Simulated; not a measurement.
# AgCl/KF: band offsets and transmission through a thin layer, part 5 of 5

Wanted: offsets, T(E) and decay with thickness for AgCl/KF. The lead is AgCl rock salt(001) and the layer set into it KF rock salt(001), on a common net of side 3.833 Å (-3.4 % and +0.0 % against typed lattice constants near PBE's). Layer spacings come from each crystal relaxed along the normal on that net, and the joins take the mean spacing. The first steps treat the bulk crystals alone.

PBE DFT, plane waves, PAW files (the session's first sound run).

So far. Step 12 (Band offsets): The valence offset is -1.90 eV. Inside the windows the averaged potential varies by 0.0014 eV at most, within the program's limit of 0.03 eV. By hand: the valence edge lies +2.170 eV from the mean potential in the first crystal and -1.538 eV in the second, and the means differ by +1.813 eV across the join, so the offset is (-1.538) − (+2.170) + (+1.813) = -1.895 eV. Step 14 (Relaxing the interfaces): The largest force component on a free atom ends at 0.011 eV/Å.

## Step 15: T(E) with relaxed joins, stack AgCl 7 / KF 2, barrier thickness 5.55 Å

This step: PBE DFT, plane waves, PAW files; ballistic transmission by layer matching, the first crystal as both leads.

T(E) again on the relaxed positions.

Contents of input.yaml:

```yaml
crystal:
  lattice:
    - [3.833, 0.0, 0.0]
    - [0.0, 3.833, 0.0]
    - [1.9165, 1.9165, 26.1517004237]
  atoms:
    - { symbol: Cl, position: [-0.0023020973, -0.0023020973, 0.0046034178] }
    - { symbol: Ag, position: [0.50070856, 0.50070856, -0.0014178711] }
    - { symbol: Cl, position: [0.4433738629, 0.4433738629, 0.1132522742] }
    - { symbol: Ag, position: [-0.0566261371, -0.0566261371, 0.1132522742] }
    - { symbol: Cl, position: [-0.1132522742, -0.1132522742, 0.2265045484] }
    - { symbol: Ag, position: [0.3867477258, 0.3867477258, 0.2265045484] }
    - { symbol: Cl, position: [0.3301215887, 0.3301215887, 0.3397568226] }
    - { symbol: Ag, position: [-0.1698784113, -0.1698784113, 0.3397568226] }
    - { symbol: Cl, position: [-0.2265045484, -0.2265045484, 0.4530090969] }
    - { symbol: Ag, position: [0.2734954516, 0.2734954516, 0.4530090969] }
    - { symbol: Cl, position: [0.2168693145, 0.2168693145, 0.5662613711] }
    - { symbol: Ag, position: [-0.2831306855, -0.2831306855, 0.5662613711] }
    - { symbol: Cl, position: [-0.3374547253, -0.3374547253, 0.6749102275] }
    - { symbol: Ag, position: [0.1595346174, 0.1595346174, 0.6809315164] }
    - { symbol: F, position: [0.1063474428, 0.1063474428, 0.7873048878] }
    - { symbol: K, position: [-0.3951627637, -0.3951627637, 0.7903258377] }
    - { symbol: F, position: [-0.4461042654, -0.4461042654, 0.8922087575] }
    - { symbol: K, position: [0.055405941, 0.055405941, 0.8891878076] }
kpoints:
  mp_grid: { grid: [6, 6, 1] }
scf:
  occupations: { method: fermi_dirac, width: 0.02585 }
  max_iter: 120
hamiltonian:
  xc: pbe
output:
  eigenvalues: true
  transmission:
    leads: [[6, 8]]
    kpoints: [[0.0, 0.0], [0.0, 0.5]]
    e_range: [-1.84, 2.36]
    de: 0.05
  write_potential: true
  write_density: true
  volumetric_format: npy
```

The run is started by

```bash
$ dft run input.yaml --threads 4 --pin off --max-ram 8192MiB --backend cpu --events-out ev --progress --plain --runs-dir out
```

Numbers of over 12 decimals in the logs are rounded to 6 here.

Output:

```text
Warning: the atoms were moved onto the symmetric positions of the space group found under crystal.symmetry.tolerance 1.0e-5 (fractional; no operation is sought that the atoms, as they stand in a round, miss by more than twice it, and no atom is moved by as much as it), and the run uses the moved positions. Before a round's move an operation carried an atom to 4.21e-6 Å from where it should land, the largest such dist [...]
[...]
Crystal: 18 atoms, lattice volume = 384.218 Å³
Basis set: ecut = 420 eV, 7531 PW (Γ)
Bands: 129, of which v1, the nominal top of the filled ones, is band 107 counted from 1 (106 counted from 0)
Symmetry: 4 space group operations
k-points: 13 of 36
[...]
SCF iter   1: F=—  HF=-65393.539516 eV  |F-HF|=—  |Δ(HF+E_count)|=         —  Δρ=8.42e-4  dr2=2.16e-2  ethr=1.77e-3  ⟨swp⟩=5.9  Hψ=5927  notcnv=0  defer=17
[...]
SCF iter   9: F=-65393.538686 eV  HF=-65393.538686 eV  |F-HF|=4.47e-9  |Δ(HF+E_count)|=   2.18e-8  Δρ=1.14e-6  dr2=7.79e-9  ethr=4.67e-11  ⟨swp⟩=8.7  Hψ=5911  notcnv=0
SCF 1 converged in 9 iterations: F = -65393.538686 eV  dr2 = 7.79e-9
[...]
transmission: 12 of 70 steps passed
transmission: 20 of 70 steps passed
[...]
transmission: 70 of 70 steps passed
SCF converged after 9 iterations
Free energy (F): -65393.538686 eV
[...]
Internal energy: -65393.538686 eV  (E = F + TS)
E sigma→0 (E₀):  -65393.538686 eV
Entropy (-TS):   -0.000000 eV (-0.000 meV/atom)
Fermi energy:    7.663567 eV
[...]
--- Band table (eV; the first three rows and the last of 13) ---
  k-point 0: bands = [... 103 lower, 5.2907, 5.3977, 5.4872, 5.5199, 8.0141, 8.3744, 8.7882, 9.4328, ... 18 higher]
  k-point 1: bands = [... 103 lower, 5.7718, 5.8026, 5.9807, 6.0150, 8.8779, 9.0937, 9.3889, 9.9383, ... 18 higher]
  k-point 2: bands = [... 103 lower, 6.7318, 6.7797, 6.8100, 6.8223, 10.4898, 10.5412, 10.6053, 10.8480, ... 18 higher]
  k-point 12: bands = [... 103 lower, 5.3436, 5.4367, 5.5687, 5.6050, 9.3306, 9.4460, 9.5652, 9.8905, ... 18 higher]
--- Transmission ---
  basis      : 137 plane waves across, 35 finite elements along
  points     : 2, as listed
[...]
channels       : 0.000000e0 a spin
[...]
slowest decay  : 0.1474 /Å at (0.0000, 0.0000)
  junction   : crystal 0 to crystal 0, 10.37 to 33.56 Å
    transmission   : 0.000000e0 a spin
[...]
```

It took 24 s on 4 threads of Arm Neoverse V1, shared host; peak memory 1.4 GiB; 91 s of CPU time.

This step gave:

- free energy: -65393.5387 eV
- Fermi energy: 7.664 eV
- potential step in the lower lead: 0.3 meV

One spin. Transmission, mean over the listed wavevectors against energy, zero at the Fermi level:

energy (eV), transmission, mean over the listed wavevectors and a bar:
```
    -1.84     0.0051 ###
    -1.69     0.0042 ##
    -1.54     0.0034 ##
    -1.39     0.0028 #
    -1.24     0.0021 #
    -1.14     0.0015 #
    -0.99     0.0003 
    -0.84     0.0000 
    -0.69     0.0000 
    -0.54     0.0000 
    -0.39     0.0000 
    -0.24     0.0000 
    -0.09     0.0000 
     0.01     0.0000 
     0.06     0.0000 
     0.21     0.0000 
     0.31     0.0253 ############
     0.46     0.0600 ##############################
     0.51     0.0608 ##############################
     0.61     0.0578 #############################
     0.76     0.0486 ########################
     0.91     0.0384 ###################
     1.06     0.0291 ##############
     1.21     0.0211 ##########
     1.36     0.0146 #######
     1.51     0.0094 #####
     1.66     0.0052 ###
     1.76     0.0027 #
     1.91     0.0032 ##
     2.06     0.0034 ##
     2.21     0.0025 #
     2.36     0.0003
```

At the listed wavevectors the lead's channels close after -0.99 eV and open again at +0.31 eV (grid energies). At +0.51 eV, 0.2 eV over the upper of these grid energies, the mean transmission is 0.061, and at -1.19 eV it is 0.0018. In the worse lead the potential repeats within 0.3 meV, which the program lets pass.

## Step 16: The same cell, other settings: output.transmission.temperature = 200.0

This step: PBE DFT, plane waves, PAW files; ballistic transmission by layer matching, the first crystal as both leads; changed: output.transmission.temperature = 200.0.

System of this step: AgCl (7) / KF (1). The cell holds 16 atoms: 7 Cl, 7 Ag, 1 F and 1 K. Its edges and angles: a = 3.833 Å, b = 3.833 Å, c = 23.442 Å, α = 90.0°, β = 90.0°, γ = 90.0°. Regions: 0: AgCl, 14 atoms (7 Cl and 7 Ag); 1: KF, 2 atoms (1 F and 1 K). The structure's axis is c.

This run repeats an earlier one, its twin (the barrier run, AgCl 7 / KF 1), with one setting changed (output.transmission.temperature; files written aside). It is meant to test how the leads' temperature enters. Where the input is shown as a difference, that is against the step before, not the twin.

Contents of input.yaml:

```yaml
crystal:
  lattice:
    - [3.833, 0.0, 0.0]
    - [0.0, 3.833, 0.0]
    - [0.0, 0.0, 23.4419386283]
  atoms:
    - { symbol: Cl, position: [0.0, 0.0, 0.0] }
    - { symbol: Ag, position: [0.5, 0.5, 0.0] }
    - { symbol: Cl, position: [0.5, 0.5, 0.1263436269] }
    - { symbol: Ag, position: [0.0, 0.0, 0.1263436269] }
    - { symbol: Cl, position: [0.0, 0.0, 0.2526872538] }
    - { symbol: Ag, position: [0.5, 0.5, 0.2526872538] }
    - { symbol: Cl, position: [0.5, 0.5, 0.3790308807] }
    - { symbol: Ag, position: [0.0, 0.0, 0.3790308807] }
    - { symbol: Cl, position: [0.0, 0.0, 0.5053745075] }
    - { symbol: Ag, position: [0.5, 0.5, 0.5053745075] }
    - { symbol: Cl, position: [0.5, 0.5, 0.6317181344] }
    - { symbol: Ag, position: [0.0, 0.0, 0.6317181344] }
    - { symbol: Cl, position: [0.0, 0.0, 0.7580617613] }
    - { symbol: Ag, position: [0.5, 0.5, 0.7580617613] }
    - { symbol: F, position: [0.5, 0.5, 0.8790308807] }
    - { symbol: K, position: [0.0, 0.0, 0.8790308807] }
kpoints:
  mp_grid: { grid: [6, 6, 1] }
scf:
  occupations: { method: fermi_dirac, width: 0.02585 }
  max_iter: 120
hamiltonian:
  xc: pbe
output:
  eigenvalues: true
  transmission:
    leads: [[6, 8]]
    kpoints: [[0.0, 0.0], [0.0, 0.5]]
    e_range: [-1.84, 2.36]
    de: 0.05
    temperature: 200.0
  write_potential: true
  write_density: true
  volumetric_format: npy
```

Output:

```text
[...]
Crystal: 16 atoms, lattice volume = 344.406 Å³
Basis set: ecut = 420 eV, 6759 PW (Γ)
Bands: 119, of which v1, the nominal top of the filled ones, is band 99 counted from 1 (98 counted from 0)
Symmetry: 16 space group operations
[...]
k-points: 10 of 36
[...]
SCF iter   1: F=—  HF=-63044.623298 eV  |F-HF|=—  |Δ(HF+E_count)|=         —  Δρ=9.36e-4  dr2=9.26e-3  ethr=1.77e-3  ⟨swp⟩=5.7  Hψ=4066  notcnv=0  defer=6
[...]
SCF iter   8: F=-63044.627003 eV  HF=-63044.627003 eV  |F-HF|=1.18e-8  |Δ(HF+E_count)|=   1.24e-7  Δρ=2.18e-6  dr2=2.38e-8  ethr=5.05e-11  ⟨swp⟩=8.0  Hψ=3629  notcnv=0
SCF 1 converged in 8 iterations: F = -63044.627003 eV  dr2 = 2.38e-8
[...]
transmission: 8 of 64 steps passed
transmission: 16 of 64 steps passed
[...]
transmission: 64 of 64 steps passed
SCF converged after 8 iterations
Free energy (F): -63044.627003 eV
[...]
Internal energy: -63044.627003 eV  (E = F + TS)
E sigma→0 (E₀):  -63044.627003 eV
Entropy (-TS):   -0.000000 eV (-0.000 meV/atom)
Fermi energy:    7.899878 eV
[...]
--- Band table (eV; the first three rows and the last of 10) ---
  k-point 0: bands = [... 95 lower, 5.6961, 5.6961, 5.7326, 5.8187, 8.2653, 8.8504, 9.0899, 9.7725, ... 16 higher]
  k-point 1: bands = [... 95 lower, 6.0166, 6.0934, 6.2176, 6.2914, 9.1389, 9.5257, 9.7232, 10.4197, ... 16 higher]
  k-point 2: bands = [... 95 lower, 6.9686, 7.0088, 7.0332, 7.0448, 10.7511, 10.8586, 10.9701, 11.4181, ... 16 higher]
  k-point 9: bands = [... 95 lower, 5.6748, 5.6775, 5.8143, 5.8909, 9.6146, 9.7535, 10.0053, 10.1436, ... 16 higher]
--- Transmission ---
  basis      : 137 plane waves across, 32 finite elements along
  points     : 2, as listed
[...]
channels       : 0.000000e0 a spin
[...]
slowest decay  : 0.1437 /Å at (0.0000, 0.0000)
  junction   : crystal 0 to crystal 0, 10.37 to 30.85 Å
    transmission   : 0.000000e0 a spin
[...]
```

Elapsed: 17 s, on 4 threads; peak memory 1.1 GiB.

Numbers from this step:

| Item | Value |
| --- | --- |
| free energy | -63044.6270 eV |
| Fermi energy | 7.900 eV |
| potential step in the lower lead | 0.6 meV |

One spin. Transmission, mean over the listed wavevectors against energy, zero at the Fermi level:

```
energy (eV)  transmission, mean over the listed wavevectors
      -1.84                                           0.475
      -1.74                                           0.473
      -1.59                                           0.462
      -1.49                                           0.449
      -1.39                                           0.430
      -1.29                                           0.399
      -1.14                                           0.309
      -1.04                                           0.172
      -0.94                                               0
      -0.84                                               0
      -0.69                                               0
      -0.59                                               0
      -0.49                                               0
      -0.34                                               0
      -0.24                                               0
      -0.14                                               0
      -0.04                                               0
       0.01                                               0
       0.11                                               0
       0.21                                               0
       0.31                                          0.0465
       0.41                                           0.123
       0.56                                           0.196
       0.66                                           0.229
       0.76                                           0.256
       0.86                                           0.277
       1.01                                           0.303
       1.11                                           0.318
       1.21                                           0.331
       1.36                                           0.349
       1.46                                           0.362
       1.56                                           0.374
       1.66                                           0.390
       1.81                                           0.421
       1.91                                           0.346
       2.01                                           0.284
       2.11                                           0.219
       2.26                                           0.102
       2.36                                          3.0e-4
```

The temperature enters the conductance and not T(E) itself. No conductance was computed here for it to change.

## Step 17: A check of the settings

This step: PBE DFT, plane waves, PAW files; ballistic transmission by layer matching, the first crystal as both leads; changed: scf.occupations.method = "methfessel_paxton", scf.occupations.width = 0.05, kpoints.mp_grid.grid = [3, 3, 1].

This run repeats an earlier one, its twin (the barrier run, AgCl 7 / KF 1), with three settings changed (kpoints.mp_grid.grid, scf.occupations.method, scf.occupations.width; files written aside). It is meant to test whether the SCF mesh is converged and how much rests on the smearing. Where the input is shown as a difference, that is against the step before, not the twin.

Changes to input.yaml since step 16:

```diff
@@ -23,5 +23,5 @@
 kpoints:
-  mp_grid: { grid: [6, 6, 1] }
+  mp_grid: { grid: [3, 3, 1] }
 scf:
-  occupations: { method: fermi_dirac, width: 0.02585 }
+  occupations: { method: methfessel_paxton, width: 0.05 }
   max_iter: 120
@@ -36,3 +36,2 @@
     de: 0.05
-    temperature: 200.0
   write_potential: true
```

Output:

```text
[...]
Crystal: 16 atoms, lattice volume = 344.406 Å³
Basis set: ecut = 420 eV, 6759 PW (Γ)
Bands: 119, of which v1, the nominal top of the filled ones, is band 99 counted from 1 (98 counted from 0)
Symmetry: 16 space group operations
[...]
k-points: 3 of 9
[...]
SCF iter   1: F=—  HF=-63044.423421 eV  |F-HF|=—  |Δ(HF+E_count)|=         —  Δρ=1.31e-3  dr2=1.29e-2  ethr=1.77e-3  ⟨swp⟩=5.7  Hψ=1241  notcnv=0  defer=5
[...]
SCF iter   7: F=-63044.425993 eV  HF=-63044.425993 eV  |F-HF|=1.67e-8  |Δ(HF+E_count)|=   3.49e-7  S|Δr|=    0.00e0  Δρ=3.04e-6  dr2=4.86e-8  ethr=5.05e-11  ⟨swp⟩=9.7  Hψ=1168  notcnv=0
SCF 1 converged in 7 iterations: F = -63044.425993 eV  dr2 = 4.86e-8
[...]
transmission: 8 of 60 steps passed
transmission: 12 of 60 steps passed
[...]
transmission: 60 of 60 steps passed
SCF converged after 7 iterations
Stability not checked: this state was not tested for a lower state beside it, because cold or Methfessel-Paxton smearing, or corrected tetrahedra, fill the levels in a way that the test cannot read (fill_not_monotonic; see scf.lower_state_search)
Free energy (F): -63044.425993 eV
[...]
Internal energy: -63044.425993 eV  (E = F + TS)
E sigma→0 (E₀):  -63044.425993 eV
Fermi energy:    7.668283 eV
Step filling:    the computed levels leave a gap of 1.2129 eV = 24.3 smearing widths at the electron count; against every level under it full and every level over it empty, smearing changes F+E_penalty+E_count by +8.05e-64 meV and its σ→0 estimate by -5.86e-62 meV
[...]
--- Band table (eV) ---
  k-point 0: bands = [... 95 lower, 5.6773, 5.6856, 5.7383, 5.8155, 8.2733, 8.8581, 9.0956, 9.7789, ... 16 higher]
  k-point 1: bands = [... 95 lower, 6.9823, 7.0233, 7.0484, 7.0604, 10.7644, 10.8705, 10.9786, 11.4262, ... 16 higher]
  k-point 2: bands = [... 95 lower, 6.3238, 6.3703, 6.5834, 6.6434, 10.6659, 10.9573, 10.9791, 11.1309, ... 16 higher]
--- Transmission ---
  basis      : 137 plane waves across, 30 finite elements along
  points     : 2, as listed
[...]
channels       : 0.000000e0 a spin
[...]
slowest decay  : 0.1975 /Å at (0.0000, 0.0000)
  junction   : crystal 0 to crystal 0, 10.37 to 30.85 Å
    transmission   : 0.000000e0 a spin
[...]
```

Run time: 12 s. Hardware: 4 threads; peak memory 0.78 GiB; 46 s of CPU time.

Residual by cycle:

cycle, log10 residual and a bar from the least value:
```
        1       -1.9 ##############################
        2       -2.4 ###########################
        3       -3.4 #####################
        4       -4.2 #################
        5       -5.1 ############
        6       -6.3 ######
        7       -7.3
```

The run finished with changed settings (scf.occupations.method = "methfessel_paxton", scf.occupations.width = 0.05 and kpoints.mp_grid.grid = [3, 3, 1]); it serves as a test.

Side by side:

```csv
quantity,this run,sound run,difference
free energy (eV),-63044.43,-63044.63,0.201
Fermi energy (eV),7.6683,7.8999,-0.232
```

## Step 18: What came out

```
valence-band offset (barrier less lead)    : -1.90 eV
conduction-band offset (barrier less lead) : 3.39 eV
```

What this shows: On joins as laid the valence offset is -1.90 eV and the conduction offset +3.39 eV. The second crystal's gap straddles the lead's (type I), so it is a barrier for electrons and for holes. The offsets join the lowest edges, whatever their valley, so carriers of one wavevector can meet a higher barrier. The offsets come from joins as laid, and relaxing such joins gained 0.11 eV, so they can move by tenths of an eV. A semilocal functional narrows gaps, and that error enters the offsets. The transmission is the mean over the listed wavevectors alone, without spin-orbit coupling.

[Logs are printed without paths, hosts, clocks, repeated set-up lines and the standing remarks that a program may print on its own settings, such as how far it seeks lower states.]

[Hosts, paths, dates, database ids (printed as entryN), source tags and the programs' standing remarks are cut or masked in the printed files.]
